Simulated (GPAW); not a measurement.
CaI2 (1T monolayer), treated twice.

The cell holds 3 atoms: 1 Ca and 2 I. Cell: a = 4.362 Å, b = 4.362 Å, c = 14.700 Å, α = 90.0°, β = 90.0°, γ = 120.0°. Vacuum lies along c.

```
Ca I
1.0
     4.36248    0.00000    0.00000
    -2.18124    3.77802    0.00000
     0.00000    0.00000   14.70000
Ca I
1 2
Direct
  0.00000 0.00000 0.50000
  0.33333 0.66667 0.61900
  0.66667 0.33333 0.38100
```

The structure was relaxed with LDA. The runs that relaxed it are not among those shown. Spin-orbit coupling is left out unless a run names it.

The first (GPAW, one-shot HSE06 on LDA, PAW, 6×6×1 mesh, static) moved the gap on the mesh from 3.59 eV to 4.95 eV.

Q: What gap does the second give (GPAW, one-shot PBE0 on LDA, PAW, 6×6×1 mesh, static)?

5.72 eV, that is +0.78 eV from the first. A hybrid holds a fixed share of exchange, and no screening is computed.

Measured cost of this study's runs, whether or not they are used above (GPAW, CaI2, 3 atoms, cutoff 450 eV), all on 8 MPI ranks of Arm Neoverse V1, shared host:

| run | level | k-mesh | wall time |
| --- | --- | --- | --- |
| SCF | LDA | 9×9×1 | 8.2 s |
| hybrid levels | HSE06 on LDA | 6×6×1 | 4 s |
| hybrid levels | PBE0 on LDA | 6×6×1 | 4.3 s |

Each time is that of one step. Some steps read the files of earlier runs, which need not all be listed here.

[Paths, hosts, dates, memory and timing lines, banners, echoed tables and standing remarks are left out of the program output.]

[Logs are printed without paths, hosts, clocks, repeated set-up lines and the standing remarks that a program may print on its own settings, such as how far it seeks lower states.]

[Runs of the session that timed out or met a known fault of the program may be left out.]

[Hosts, paths, dates, database ids (printed as entryN), source tags and the programs' standing remarks are cut or masked in the printed files.]
